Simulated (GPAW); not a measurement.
# OH/Ir(100): simulated STM images

Aim: Tersoff-Hamann images of OH/Ir(100) at several biases.

Method: GPAW, PAW setups; slab in vacuum, relaxation, in the first sound run; inputs show where later runs differ, in GPAW 26.7.0.

## 1. Starting point

The cell holds 6 atoms: 4 Ir, 1 O and 1 H. Its edges and angles: a = 2.715 Å, b = 2.715 Å, c = 24.810 Å, α = 90.0°, β = 90.0°, γ = 90.0°. Vacuum lies along c.

## 2. Relaxing the atoms

The atoms are relaxed first, since the surface dipole, and with it the work function, follows the positions of the outer layers. The lowest 3 atoms are held at bulk positions and keep their forces.

run.py

```python
import json
import numpy as np
from ase import Atoms
from ase.constraints import FixAtoms
from ase.optimize import BFGS
from gpaw import GPAW, PW

slab = Atoms(
    ['Ir', 'Ir', 'Ir', 'Ir', 'O', 'H'],
    positions=[
        [1.35765, 1.35765, 8.00000],
        [0.00000, 0.00000, 9.92000],
        [1.35765, 1.35765, 11.84000],
        [0.00000, 0.00000, 13.76000],
        [0.00000, 0.00000, 15.83000],
        [0.00000, 0.00000, 16.81000]],
    cell=[[2.71529, 0.0, 0.0], [0.0, 2.71529, 0.0], [0.0, 0.0, 24.81]],
    pbc=[True, True, False])

slab.calc = GPAW(mode=PW(500), xc='PBE', kpts={'size': (12, 12, 1), 'gamma': True},
                 occupations={'name': 'fermi-dirac', 'width': 0.1}, nbands='160%',
                 convergence={'density': 1e-05}, maxiter=200,
                 poissonsolver={'dipolelayer': 'xy'},
                 symmetry={'tolerance': 1e-3, 'extra_ids': [1, 1, 1, 0, 0, 0]}, txt='slab.txt')
result = {}
slab.set_constraint(FixAtoms([0, 1, 2]))
path = []
opt = BFGS(slab, maxstep=0.2)
opt.attach(lambda: path.append((slab.get_potential_energy(), slab.positions.tolist(), slab.get_forces().tolist())))
result['relaxed'] = bool(opt.run(fmax=0.03, steps=40))
result['path'] = path
energy = slab.get_potential_energy()
fermi = slab.calc.get_fermi_level()
v = slab.calc.get_electrostatic_potential().mean((0, 1)) - fermi
n = slab.calc.get_pseudo_density().mean((0, 1))
L = slab.cell[2, 2]
z = np.arange(len(v)) * L / len(v)
low, high = slab.positions[:, 2].min(), slab.positions[:, 2].max()
below, above = np.interp([low - 5.8, high + 5.8], z, v)
slopes = [np.interp(x, z, np.gradient(v, z)) for x in (low - 5.8, high + 5.8)]
eps = np.array([[slab.calc.get_eigenvalues(k, s) for k in range(len(slab.calc.get_ibz_k_points()))]
                for s in range(slab.calc.get_number_of_spins())]) - fermi
top, bottom = eps[eps < 0].max(), eps[eps > 0].min()
dipole = slab.get_dipole_moment()[2]
print(f'energy {energy:.4f} eV, Fermi level {fermi:.4f} eV, dipole {dipole:.5f} e A')
print(f'potential 5.8 A off the faces, from the Fermi level: lower {below:.4f} eV, upper {above:.4f} eV')
print(f'slope of the potential there: lower {slopes[0]:.5f}, upper {slopes[1]:.5f} eV/A')
print(f'nearest levels on the mesh: {top:.4f} and {bottom:.4f} eV')
print('magnetic moment', round(slab.get_magnetic_moment(), 3))
result.update(energy=energy, fermi=fermi, dipole=dipole, below=below, above=above, slopes=slopes, edges=[top, bottom],
              z=z.tolist(), v=v.tolist(), n=n.tolist(), positions=slab.positions.tolist(),
              forces=slab.get_forces(apply_constraint=False).tolist(), moments=slab.get_magnetic_moments().tolist())
json.dump(result, open('result.json', 'w'))
```

Started as:

```sh
$ OMP_NUM_THREADS=1 OPENBLAS_NUM_THREADS=1 python run.py
```

The log of the run:

```text
Step          Energy          fmax
BFGS:    0      -44.175083        1.968357
BFGS:    1      -44.258606        1.344941
BFGS:    2      -44.338323        1.294428
BFGS:    3      -44.359260        0.420158
BFGS:    4      -44.366665        0.491903
BFGS:    5      -44.426633        0.856514
BFGS:    6      -44.438624        0.388012
BFGS:    7      -44.441000        0.008306
energy -44.3521 eV, Fermi level 2.3338 eV, dipole 0.13316 e A
potential 5.8 A off the faces, from the Fermi level: lower 5.5740 eV, upper 2.2970 eV
slope of the potential there: lower -0.00063, upper -0.00000 eV/A
nearest levels on the mesh: -0.0029 and 0.0092 eV
magnetic moment 0.0
```

Run time: 21 min. Hardware: 1 thread of Arm Neoverse V2, shared host; peak memory 0.34 GiB.

This run has no spin polarisation, although Ir can carry a moment.

Step by step:

```csv
step,energy less that of the first step (eV),largest force (eV/Å)
1,0.0000,1.9684
2,-0.0837,1.3449
3,-0.1634,1.2944
4,-0.1845,0.4202
5,-0.1920,0.4919
6,-0.2549,0.8565
7,-0.2671,0.3880
8,-0.2697,0.0083
```

The atoms that moved most (Å):

```csv
atom,dx,dy,dz,length
H6,0.000,0.000,-0.214,0.214
O5,0.000,0.000,-0.199,0.199
Ir4,0.000,0.000,-0.024,0.024
```

Final coordinates:

```xyz
6
Lattice="2.7153 0.0000 0.0000 0.0000 2.7153 0.0000 0.0000 0.0000 24.8100" Properties=species:S:1:pos:R:3
Ir    1.3576    1.3576    8.0000
Ir    0.0000    0.0000    9.9200
Ir    1.3576    1.3576   11.8400
Ir    0.0000    0.0000   13.7362
O     0.0000    0.0000   15.6310
H     0.0000    0.0000   16.5958
```

Numbers from this step:

```yaml
dipole_along_the_normal: 0.1332 e·Å
levels_nearest_the_fermi_level_on_the_mesh: -0.002921, 0.009206 eV from the Fermi level
upper_work_function: 2.297 eV
lower_work_function: 5.574 eV
```

Table of electrostatic potential energy of an electron (without an applied field's), less the Fermi level, planar mean by z:

z (Å), electrostatic potential energy of an electron (without an applied field's), less the Fermi level, planar mean (eV) and a bar from the least value:
```
      0.0        3.9 ############################
      0.5        5.6 ##############################
      1.0        5.6 ##############################
      1.5        5.6 ##############################
      2.0        5.6 ##############################
      2.5        5.6 ##############################
      3.0        5.6 ##############################
      3.5        5.6 ##############################
      4.0        5.6 ##############################
      4.5        5.6 ##############################
      5.0        5.6 ##############################
      5.5        5.5 ##############################
      6.0        5.3 ##############################
      6.5        4.3 #############################
      7.0        0.7 #########################
      7.5      -11.9 #############
      8.0      -25.8 
      8.5      -12.8 #############
      9.0       -4.5 #####################
      9.5      -16.1 #########
     10.0      -26.1 
     10.5      -10.8 ###############
     11.0       -5.4 ####################
     11.5      -19.3 ######
     12.0      -24.9 #
     12.5       -8.8 ################
     13.0       -7.1 ##################
     13.5      -22.4 ####
     14.0      -21.3 #####
     14.5       -4.5 ####################
     15.0        1.9 ###########################
     15.5       -6.2 ###################
     16.0       -0.5 ########################
     16.5        0.6 #########################
     17.0        1.4 ##########################
     17.5        2.1 ###########################
     18.0        2.2 ###########################
     18.5        2.3 ###########################
     19.0        2.3 ###########################
     19.5        2.3 ###########################
     20.0        2.3 ###########################
     20.5        2.3 ###########################
     21.0        2.3 ###########################
     21.5        2.3 ###########################
     22.0        2.3 ###########################
     22.5        2.3 ###########################
     23.0        2.3 ###########################
     23.5        2.3 ###########################
     24.0        2.3 ###########################
     24.5        2.6 ###########################
```

The pseudo valence density, planar mean oscillates, so the rows of the table below give means over windows of 1.94 Å about each position, cut where the curve ends. Its maxima inside the range that stand out by 2 % of the span (Å: e/Å³): 7.9: 1.96, 9.9: 1.99, 11.8: 2.00, 13.8: 2.02, 15.7: 0.941. Its minima: 8.9: 0.493, 10.9: 0.492, 12.8: 0.496, 14.7: 0.254.

The pseudo valence density, planar mean by z; means over each step:

```csv
z (Å),"pseudo valence density, planar mean (e/Å³)"
2.91,7.9e-6
4.85,0.00152
6.79,0.304
8.73,1.06
10.67,1.07
12.61,1.08
14.55,0.836
16.49,0.329
18.43,0.00192
20.37,2.0e-5
```

The relaxation lowered the energy of the cell by 0.270 eV (energies extrapolated to zero smearing; the optimiser's log prints free energies). The largest force left on a free atom is 0.0083 eV/Å.

## 3. The slab's potential

The work function is the vacuum plateau of the electrostatic potential less the Fermi level; a dipole layer lets the two faces have plateaus of their own.

This step: GPAW, PAW setups; slab in vacuum (GPAW 26.7.0).

run.py: that of step 2 with these lines changed.

```diff
@@ -3,4 +3,3 @@
 from ase import Atoms
-from ase.constraints import FixAtoms
-from ase.optimize import BFGS
+from ase.dft.stm import STM
 from gpaw import GPAW, PW
@@ -13,5 +12,5 @@
         [1.35765, 1.35765, 11.84000],
-        [0.00000, 0.00000, 13.76000],
-        [0.00000, 0.00000, 15.83000],
-        [0.00000, 0.00000, 16.81000]],
+        [0.00000, 0.00000, 13.73617],
+        [0.00000, 0.00000, 15.63105],
+        [0.00000, 0.00000, 16.59584]],
     cell=[[2.71529, 0.0, 0.0], [0.0, 2.71529, 0.0], [0.0, 0.0, 24.81]],
@@ -23,10 +22,4 @@
                  poissonsolver={'dipolelayer': 'xy'},
-                 symmetry={'tolerance': 1e-3, 'extra_ids': [1, 1, 1, 0, 0, 0]}, txt='slab.txt')
+                 symmetry={'tolerance': 1e-3}, txt='slab.txt')
 result = {}
-slab.set_constraint(FixAtoms([0, 1, 2]))
-path = []
-opt = BFGS(slab, maxstep=0.2)
-opt.attach(lambda: path.append((slab.get_potential_energy(), slab.positions.tolist(), slab.get_forces().tolist())))
-result['relaxed'] = bool(opt.run(fmax=0.03, steps=40))
-result['path'] = path
 energy = slab.get_potential_energy()
@@ -52,2 +45,16 @@
               forces=slab.get_forces(apply_constraint=False).tolist(), moments=slab.get_magnetic_moments().tolist())
+
+# Images need the states of the whole zone, up to time reversal
+slab.calc = slab.calc.fixed_density(symmetry={'point_group': False}, txt='states.txt', nbands='280%',
+                                    convergence={'bands': 'CBM+2.3'})
+stm = STM(slab)
+result['stm'] = []
+for bias in [-1.5, 2.0]:
+    height = high + 3.5
+    current = stm.get_averaged_current(bias, height)
+    x, y, h = stm.scan(bias, current)
+    i, f = divmod(height / L * stm.ldos.shape[2], 1)
+    I = abs((1 - f) * stm.ldos[:, :, int(i)] + f * stm.ldos[:, :, int(i) + 1])
+    print(f'bias {bias} V: mean current at 3.5 A {current:.4e}, corrugation {np.ptp(h):.4f} A')
+    result['stm'].append(dict(bias=bias, current=current, h=(h - high).tolist(), I=I.tolist()))
 json.dump(result, open('result.json', 'w'))
```

The log of the run:

```text
energy -44.3521 eV, Fermi level 2.3338 eV, dipole 0.13316 e A
potential 5.8 A off the faces, from the Fermi level: lower 5.5739 eV, upper 2.2971 eV
slope of the potential there: lower -0.00064, upper 0.00000 eV/A
nearest levels on the mesh: -0.0029 and 0.0092 eV
magnetic moment 0.0
bias -1.5 V: mean current at 3.5 A 7.8920e-06, corrugation 0.0808 A
bias 2.0 V: mean current at 3.5 A 1.2502e-03, corrugation 0.0332 A
```

It took 9.2 min on 1 thread; peak memory 0.99 GiB.

Numbers from this step:

* levels nearest the Fermi level on the mesh: -0.002896, 0.009195 eV from the Fermi level
* corrugation -1.5: 0.08077 Å
* corrugation 2: 0.03315 Å

The electrostatic potential energy of an electron (without an applied field's), less the Fermi level, planar mean oscillates, so the rows of the table below give means over windows of 2.08 Å about each position, cut where the curve ends. Its maxima inside the range that stand out by 2 % of the span (Å: eV): 0.5: 5.57, 8.9: -4.37, 10.9: -4.73, 12.8: -5.18, 15.0: 1.94, 16.3: 1.72. Its minima: 8.0: -25.9, 9.9: -26.6, 11.8: -26.9, 13.8: -26.2, 15.6: -7.85, 16.7: 0.134.

The electrostatic potential energy of an electron (without an applied field's), less the Fermi level, planar mean by z; means over each step:

z (Å), electrostatic potential energy of an electron (without an applied field's), less the Fermi level, planar mean (eV) and a bar from the least value:
```
     1.04        5.4 ##############################
     3.12        5.6 ##############################
     5.20        5.5 ##############################
     7.28       -8.3 ##########
     9.36      -14.8 
    11.44      -14.7 
    13.52      -14.0 #
    15.60       -1.2 ####################
    17.68        1.9 #########################
    19.76        2.3 #########################
    21.84        2.3 #########################
    23.92        2.4 #########################
```

The pseudo valence density, planar mean oscillates, so the rows of the table below give means over windows of 1.94 Å about each position, cut where the curve ends. Its maxima inside the range that stand out by 2 % of the span (Å: e/Å³): 7.9: 1.96, 9.9: 1.99, 11.8: 2.00, 13.8: 2.02, 15.7: 0.941. Its minima: 8.9: 0.493, 10.9: 0.492, 12.8: 0.496, 14.7: 0.254.

The pseudo valence density, planar mean by z; means over each step:

```csv
z (Å),"pseudo valence density, planar mean (e/Å³)"
2.91,7.9e-6
4.85,0.00152
6.79,0.304
8.73,1.06
10.67,1.07
12.61,1.08
14.55,0.836
16.49,0.329
18.43,0.00192
20.37,2.0e-5
```

Tip height over the top atom over a1 and a2. Sample bias -1.5 V, constant current at the mean current 3.5 Å over the top atom.

Ten even steps from '_' (3.479 Å) to '@' (3.560 Å):
```
**--....::::--------::::....--
::....::--::::....::::--::....
....::--::....____....::--::..
::::--::................::--::
::::::....::--------::....::::
==--::....--==::::==--....::--
==--..__..--::____::--..__..--
==--..__..--::____::--..__..--
==--::....--==::::==--....::--
::::::....::--------::....::::
::::--::................::--::
....::--::....____....::--::..
::....::--::::....::::--::....
**--....::::--------::::....--
@@**::..::::========::::..::**
```
Columns: a1 from 0 to 0.933; rows upwards: a2 from 0 to 0.933.

Local density of states summed over the bias window over a1 and a2. Sample bias -1.5 V, constant height 3.5 Å over the top atom.

Ten even steps from '_' (7.55 × 1e-6 arbitrary) to '@' (8.61 × 1e-6 arbitrary):
```
**==::::----========----::::==
::::..--==----::::----==--..::
::::--==--::::....::::--==--::
::--==--....::::::::....--==--
------::..--========--..::----
++==--::::==++----++==::::--==
++==::..::==--____--==::..::==
++==::..::==--____--==::..::==
++==--::::==++----++==::::--==
------::..--========--..::----
::--==--....::::::::....--==--
::::--==--::::....::::--==--::
::::..--==----::::----==--..::
**==::::----========----::::==
@@**::::::--++++++++--::::::**
```
Columns: a1 from 0 to 0.933; rows upwards: a2 from 0 to 0.933.

Tip height over the top atom over a1 and a2. Sample bias 2 V, constant current at the mean current 3.5 Å over the top atom.

Ten even steps from '_' (3.486 Å) to '@' (3.519 Å):
```
@@@@@@##**==--------==**##@@@@
@@@@%%**++==--------==++**%%@@
####**++==----::::----==++**##
****++==----::....::----==++**
======----..________..----====
--------::____________::------
------::..____________..::----
------::..____________..::----
--------::____________::------
======----..________..----====
****++==----::....::----==++**
####**++==----::::----==++**##
@@@@%%**++==--------==++**%%@@
@@@@@@##**==--------==**##@@@@
@@@@@@##**==--------==**##@@@@
```
Columns: a1 from 0 to 0.933; rows upwards: a2 from 0 to 0.933.

Local density of states summed over the bias window over a1 and a2. Sample bias 2 V, constant height 3.5 Å over the top atom.

Ten even steps from '_' (1.23 × 1e-3 arbitrary) to '@' (1.28 × 1e-3 arbitrary):
```
@@@@@@##++==--------==++##@@@@
@@@@%%**++==--------==++**%%@@
####**++==----::::----==++**##
++++++==--::::....::::--==++++
======--::..________..::--====
--------::____________::------
------::..____________..::----
------::..____________..::----
--------::____________::------
======--::..________..::--====
++++++==--::::....::::--==++++
####**++==----::::----==++**##
@@@@%%**++==--------==++**%%@@
@@@@@@##++==--------==++##@@@@
@@@@@@##++==--------==++##@@@@
```
Columns: a1 from 0 to 0.933; rows upwards: a2 from 0 to 0.933.

Force by atom:

```csv
atom,x (eV/Å),y (eV/Å),z (eV/Å),size
Ir1,0.00,0.00,0.68,0.68
Ir2,0.00,0.00,-1.25,1.25
Ir3,0.00,0.00,0.61,0.61
Ir4,0.00,0.00,0.00,0.00
O5,0.00,0.00,0.00,0.00
H6,0.00,0.00,0.01,0.01
```

The potential is flat to 6.4e-4 eV/Å where it is read, so the vacuum is wide enough.

## 4. Summary of results

| Quantity | Value |
| --- | --- |
| work function, upper and lower face | 2.297 and 5.574 eV |
| dipole along the normal | 0.133 e Å |
| corrugation at -1.5 V | 0.0808 Å as printed, 0.0091 Å or less without short-wave noise |
| corrugation at 2 V | 0.0332 Å |

In words: At -1.5 V GPAW's map carries short-wave noise, which can't be real at this height: without waves under 1.5 Å it spans 0.0091 Å against 0.081 Å printed. The reading below uses the filtered value, which may still be too high. In GPAW's constant-current maps the tip height varies by under 0.05 Å at every bias shown (0.033 Å at most), which is near the numerical ripple of the maps: an s-wave tip would see an almost flat surface. Negative sample bias images filled states, positive bias empty ones. The two faces differ by 3.3 eV, the step that the slab's dipole makes (e p/(ε0 A) gives 3.3 eV), so the dipole layer is needed. The images are of Tersoff-Hamann type: an s-wave tip, no tip-sample forces, heights closer than in a microscope. A step this large can push the bands of the two faces into overlap; where that closed the gap, the step is pinned by the semilocal gap, which is too small. The cell of 7.37 Å² holds one OH, started on one chosen site; other sites and coverages weren't tried. The in-plane lattice was kept as typed, which isn't the functional's own and leaves some strain; spin-orbit coupling and temperature are left out.

[Logs are printed without paths, hosts, clocks, repeated set-up lines and the standing remarks that a program may print on its own settings, such as how far it seeks lower states.]

[Hosts, paths, dates, database ids (printed as entryN), source tags and the programs' standing remarks are cut or masked in the printed files.]
